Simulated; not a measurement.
# (ZnO)3(SiC)1 [0001] superlattice, started as wurtzite: from the cell to its phonons, part 2 of 2

Task: relax (ZnO)3(SiC)1 [0001] superlattice, started as wurtzite, then find its harmonic phonons.

DFT PBEsol, scalar-relativistic, plane waves, PAW.

So far. Step 4 (Relaxing to small forces for the phonons): The largest force component left is 0.36 meV/Å and the pressure is -0.008 GPa, within the tolerances set. The cell now holds 11.87 Å³/atom. The relaxed cell has a = 3.250, c = 10.375 Å (conventional setting).

The structure was built from a prototype and need not be the compound's stable phase.

## Step 5: Zone-centre response

The zone centre is the only wavevector solved here; it holds the modes that light can see, as far as symmetry allows. No field response is asked, since the mesh shows no gap.

Input file input.yaml:

```yaml
crystal:
  lattice:
    - [3.2503304868, 0.0, 0.0]
    - [-1.6251652434, 2.8148687723, 0.0]
    - [0.0, 0.0, 10.3752977747]
  atoms:
    - { symbol: C, position: [0.6666666667, 0.3333333333, 0.9327406066] }
    - { symbol: O, position: [0.3333333333, 0.6666666667, 0.1958629007] }
    - { symbol: O, position: [0.6666666667, 0.3333333333, 0.4414628158] }
    - { symbol: O, position: [0.3333333333, 0.6666666667, 0.6937306598] }
    - { symbol: Si, position: [0.6666666667, 0.3333333333, 0.7649120669] }
    - { symbol: Zn, position: [0.3333333333, 0.6666666667, -0.0045445131] }
    - { symbol: Zn, position: [0.6666666667, 0.3333333333, 0.2403735751] }
    - { symbol: Zn, position: [0.3333333333, 0.6666666667, 0.4854618882] }
kpoints:
  mp_grid: { grid: [12, 12, 4] }
hamiltonian:
  xc: pbesol
scf:
  occupations: { method: methfessel_paxton, width: 0.2 }
output:
  eigenvalues: true
phonons:
  method: dfpt
```

On the command line:

```sh
$ dft run input.yaml --threads 4 --pin off --max-ram 14336MiB --backend cpu --events-out ev --progress --plain --runs-dir out
```

Numbers of over 12 decimals in the logs are rounded to 6 here.

What it wrote:

```text
[...]
Crystal: 8 atoms, lattice volume = 94.926 Å³
Basis set: ecut = 420 eV, 1895 PW (Γ), exchange–correlation on 48×48×144 points (8 copies of the dense FFT grid, shifted against one another)
Bands: 39, of which v1, the nominal top of the filled ones, is band 31 counted from 1 (30 counted from 0)
Symmetry: 6 space group operations
k-points: 164 of 576 (irreducible under 2 space group operations, time reversal used)
[...]
SCF iter   1: F=—  HF=-12391.553242 eV  |F-HF|=—  |Δ(HF+E_count)|=         —  Δρ=1.42e-2  dr2=2.92e-1  ethr=1.77e-3  ⟨swp⟩=5.9  Hψ=27403  notcnv=0
[...]
SCF iter  15: F=-12391.498331 eV  HF=-12391.498331 eV  |F-HF|=1.82e-12  |Δ(HF+E_count)|=  3.64e-12  S|Δr|=    0.00e0  Δρ=4.85e-8  dr2=1.79e-12  ethr=1.00e-12  ⟨swp⟩=5.3  Hψ=26342  notcnv=0
SCF 1 converged in 15 iterations: F = -12391.498331 eV  dr2 = 1.79e-12
[...]
DFPT response loops at Γ: preconditioner auto → Kerker (q_TF=auto, 2.541 Å⁻¹) (partly filled bands, converged f_vac=0.012); β = 1.00, the filter's whole step (`scf.mixing.beta` (0.50) is not read by the response loops under this deck's `scf.mixing.preconditioner`; to damp them name `kerker` or `kerker_dos`, under which they read `scf.mixing.beta`, and type it under 1.00, their step now; both keys bind the ground state too); Broyden in place of MSR1
SCF converged after 15 iterations
[...]
Free energy (F): -12391.498331 eV
[...]
Internal energy: -12391.497041 eV  (E = F + TS)
E sigma→0 (E₀):  -12391.498009 eV
Entropy (-TS):   -0.001290 eV (-0.161 meV/atom)
Fermi energy:    9.122932 eV
[...]
--- Band table (eV; the first three rows and the last of 164) ---
  k-point 0: bands = [... 27 lower, 7.0690, 7.2822, 7.2822, 9.6386, 9.9675, 9.9675, 11.2235, 14.0156, ... 4 higher]
  k-point 1: bands = [... 27 lower, 7.2828, 7.2828, 7.5127, 9.4831, 9.9675, 9.9675, 11.2843, 14.0232, ... 4 higher]
  k-point 2: bands = [... 27 lower, 7.2834, 7.2834, 7.7989, 9.3098, 9.9675, 9.9675, 11.3389, 14.0314, ... 4 higher]
  k-point 163: bands = [... 27 lower, 5.4245, 6.3115, 6.6239, 7.1026, 10.7342, 11.2524, 12.8284, 13.8581, ... 4 higher]
--- Phonons (Γ-DFPT): 16 representative perturbations + reference, on 164 of 576 k-points (Σ response iterations 65) ---
  k mesh reduced under 2 symmetry operations, with k and −k counted as one. Each operation leaves every solved perturbation unchanged. A smaller set is not used because it would not reduce the number of displacements times k-points to solve
  ASR residual: 8.660e-5 → 0.000e0 eV/Å²; symmetrization residual: 2.202e-5 eV/Å²
  ASR residual per site (eV/Å²): 5.05e-5 8.66e-5 5.10e-5 7.46e-5 8.52e-5 4.88e-5 1.26e-5 1.62e-5
  Γ frequencies (cm⁻¹): -275.48 -275.48 0.00 0.00 0.00 71.25 71.25 80.59 80.59 108.12 108.12 151.11 176.08 238.94 320.94 435.46 451.44 458.90 458.90 470.49 470.49 498.75 498.75 864.54
  non-analytic LO–TO correction: not included (Born effective charges unavailable; polar crystals: no LO–TO splitting at Γ)
```

The job ended after 5.7 min (4 threads of Arm Neoverse V1, shared host; peak memory 2.3 GiB).

Reading the cycles: dr2 is the Hartree energy of the density residual (eV), the measure of convergence; HF is the Harris–Foulkes estimate of the energy, which meets the free energy F at convergence.

This step gave:

| Property | Result |
| --- | --- |
| sum-rule residual before enforcement | 8.66e-5 eV/Å² |
| point group | 3m |
| highest optical mode at the zone centre (no LO-TO term) | 864.5 cm⁻¹ |
| lowest optical zone-centre mode | -275.5 cm⁻¹ |

Patterns of degenerate modes are one choice out of their space. Modes at Γ, with each element's share of the kinetic energy (negative means imaginary):

| mode | frequency (cm⁻¹) | symmetry | C % | O % | Si % | Zn % |
| --- | --- | --- | --- | --- | --- | --- |
| 1 | -275.5 | E | 0 | 61 | 38 | 0 |
| 2 | -275.5 | E | 0 | 61 | 38 | 0 |
| 3 | 0.0 | acoustic | 4 | 17 | 10 | 69 |
| 4 | 0.0 | acoustic | 4 | 17 | 10 | 69 |
| 5 | 0.0 | acoustic | 4 | 17 | 10 | 69 |
| 6 | 71.2 | E | 5 | 15 | 6 | 74 |
| 7 | 71.2 | E | 5 | 15 | 6 | 74 |
| 8 | 80.6 | E | 0 | 21 | 14 | 65 |
| 9 | 80.6 | E | 0 | 21 | 14 | 65 |
| 10 | 108.1 | E | 4 | 21 | 32 | 43 |
| 11 | 108.1 | E | 4 | 21 | 32 | 43 |
| 12 | 151.1 | A1 | 5 | 7 | 11 | 78 |
| 13 | 176.1 | A1 | 2 | 7 | 5 | 86 |
| 14 | 238.9 | A1 | 5 | 31 | 17 | 48 |
| 15 | 320.9 | A1 | 4 | 63 | 21 | 12 |
| 16 | 435.5 | A1 | 0 | 94 | 0 | 6 |
| 17 | 451.4 | A1 | 3 | 81 | 14 | 2 |
| 18 | 458.9 | E | 1 | 81 | 0 | 19 |
| 19 | 458.9 | E | 1 | 81 | 0 | 19 |
| 20 | 470.5 | E | 1 | 83 | 0 | 17 |
| 21 | 470.5 | E | 1 | 83 | 0 | 17 |
| 22 | 498.8 | E | 85 | 1 | 0 | 14 |
| 23 | 498.8 | E | 85 | 1 | 0 | 14 |
| 24 | 864.5 | A1 | 78 | 0 | 22 | 0 |

Displacements in mode 1 (-275.5 cm⁻¹), the largest set to 1:
```
C1   0.00 -0.03  0.00
O2   0.00  0.01  0.00
O3   0.00  0.04  0.00
O4   0.00  1.00  0.00
Si5  0.00 -0.60  0.00
Zn6  0.00 -0.02  0.00
Zn7  0.00  0.00  0.00
Zn8  0.00  0.02  0.00
```

Displacements in mode 10 (108.1 cm⁻¹), the largest set to 1:
```
C1   0.01 -0.57  0.00
O2   0.00  0.25  0.00
O3   0.00 -0.21  0.00
O4  -0.02  1.00  0.00
Si5 -0.02  0.99  0.00
Zn6  0.01 -0.64  0.00
Zn7 -0.01  0.31  0.00
Zn8  0.00 -0.25  0.00
```

Before it was imposed, the acoustic sum rule was missed by 8.7e-5 eV/Å². Small misses are needed for a sound result but don't prove that mesh and cutoff are converged. The lowest optical mode is imaginary, 275.5i cm⁻¹, so the energy falls along it.

## Step 6: Isotope substitution, element C, natural mass 12.011 amu

An isotope changes the mass and not the force constants, so no new electronic calculation is needed; the shifts show which modes move this element.

The same force constants with the mass of C changed from 12.011 to 13.003 u (phonopy, no LO-TO term). Both lists are sorted by frequency; levels can cross, so a row need not hold one and the same mode. Modes under 3 cm⁻¹ are left out. Isotope shifts, by row:

| q | rank | natural mass (cm⁻¹) | changed mass (cm⁻¹) |
| --- | --- | --- | --- |
| 0 0 0 | 1 | -275.5 | -275.5 |
| 0 0 0 | 2 | -275.5 | -275.5 |
| 0 0 0 | 6 | 71.25 | 71.09 |
| 0 0 0 | 7 | 71.25 | 71.09 |
| 0 0 0 | 8 | 80.59 | 80.59 |
| 0 0 0 | 9 | 80.59 | 80.59 |
| 0 0 0 | 10 | 108.1 | 107.9 |
| 0 0 0 | 11 | 108.1 | 107.9 |
| 0 0 0 | 12 | 151.1 | 150.8 |
| 0 0 0 | 13 | 176.1 | 176 |
| 0 0 0 | 14 | 238.9 | 238.5 |
| 0 0 0 | 15 | 320.9 | 320.4 |
| 0 0 0 | 16 | 435.5 | 435.5 |
| 0 0 0 | 17 | 451.4 | 450.9 |
| 0 0 0 | 18 | 458.9 | 458.8 |
| 0 0 0 | 19 | 458.9 | 458.8 |
| 0 0 0 | 20 | 470.5 | 470.2 |
| 0 0 0 | 21 | 470.5 | 470.2 |
| 0 0 0 | 22 | 498.8 | 482.6 |
| 0 0 0 | 23 | 498.8 | 482.6 |
| 0 0 0 | 24 | 864.5 | 838.6 |

A mode of this element alone would shift by -3.89 %. The highest zone-centre frequency without the field goes from 864.5 to 838.6 cm⁻¹ (-3.0 %).

## Step 7: Another isotope, element O, natural mass 15.999 amu

The same for O, from 16.00 to 18.00 u.

A mode of this element alone would shift by -5.72 %. The highest zone-centre frequency without the field goes from 864.5 to 864.4 cm⁻¹ (-0.0 %).

## Step 8: Isotope substitution, element Si, natural mass 28.085 amu

The same for Si, from 28.09 to 29.97 u.

A mode of this element alone would shift by -3.20 %. The highest zone-centre frequency without the field goes from 864.5 to 858.6 cm⁻¹ (-0.7 %).

## Step 9: Isotope substitution, element Zn, natural mass 65.38 amu

The same for Zn, from 65.38 to 67.92 u.

The same force constants with the mass of Zn changed from 65.380 to 67.925 u (phonopy, no LO-TO term). Both lists are sorted by frequency; levels can cross, so a row need not hold one and the same mode. Modes under 3 cm⁻¹ are left out. Isotope shifts, by row:

| q | rank | natural mass (cm⁻¹) | changed mass (cm⁻¹) |
| --- | --- | --- | --- |
| 0 0 0 | 1 | -275.5 | -275.5 |
| 0 0 0 | 2 | -275.5 | -275.5 |
| 0 0 0 | 6 | 71.25 | 70.24 |
| 0 0 0 | 7 | 71.25 | 70.24 |
| 0 0 0 | 8 | 80.59 | 79.59 |
| 0 0 0 | 9 | 80.59 | 79.59 |
| 0 0 0 | 10 | 108.1 | 107.2 |
| 0 0 0 | 11 | 108.1 | 107.2 |
| 0 0 0 | 12 | 151.1 | 148.9 |
| 0 0 0 | 13 | 176.1 | 173.2 |
| 0 0 0 | 14 | 238.9 | 236.8 |
| 0 0 0 | 15 | 320.9 | 320.2 |
| 0 0 0 | 16 | 435.5 | 435 |
| 0 0 0 | 17 | 451.4 | 451.2 |
| 0 0 0 | 18 | 458.9 | 457.3 |
| 0 0 0 | 19 | 458.9 | 457.3 |
| 0 0 0 | 20 | 470.5 | 469 |
| 0 0 0 | 21 | 470.5 | 469 |
| 0 0 0 | 22 | 498.8 | 497.4 |
| 0 0 0 | 23 | 498.8 | 497.4 |
| 0 0 0 | 24 | 864.5 | 864.5 |

A mode of this element alone would shift by -1.89 %. The highest zone-centre frequency without the field goes from 864.5 to 864.5 cm⁻¹ (-0.0 %).

## Step 10: Outcome

| Quantity | Value |
| --- | --- |
| space group after relaxation (within 0.01 Å) | P3m1 |
| volume per atom | 11.9 Å³ |
| electronic character | no gap on this mesh |
| highest optical mode at the zone centre (no LO-TO term) | 865 cm⁻¹ |
| lowest optical zone-centre mode | -275 cm⁻¹ |
| imaginary modes at Γ (the only wavevector solved) | yes |

In words: A zone-centre mode is imaginary (275.5i cm⁻¹), so this structure is not a minimum of the energy. The optical modes at Γ span -275 to 865 cm⁻¹ (negative means imaginary). No dispersion was computed. The highest mode in this list at Γ, 864.5 cm⁻¹, is mostly motion of C (78 % of the kinetic energy). With no gap, or one that is small against the smearing, the frequencies hang on the k mesh and the smearing, most of all near Kohn anomalies. The starting cell was built on a prototype and not taken from a measurement, so the phase need not exist. These are harmonic frequencies at zero temperature: anharmonic shifts, linewidths and thermal expansion are left out.

[Logs are printed without paths, hosts, clocks, repeated set-up lines and the standing remarks that a program may print on its own settings, such as how far it seeks lower states.]

[Hosts, paths, dates, database ids (printed as entryN), source tags and the programs' standing remarks are cut or masked in the printed files.]
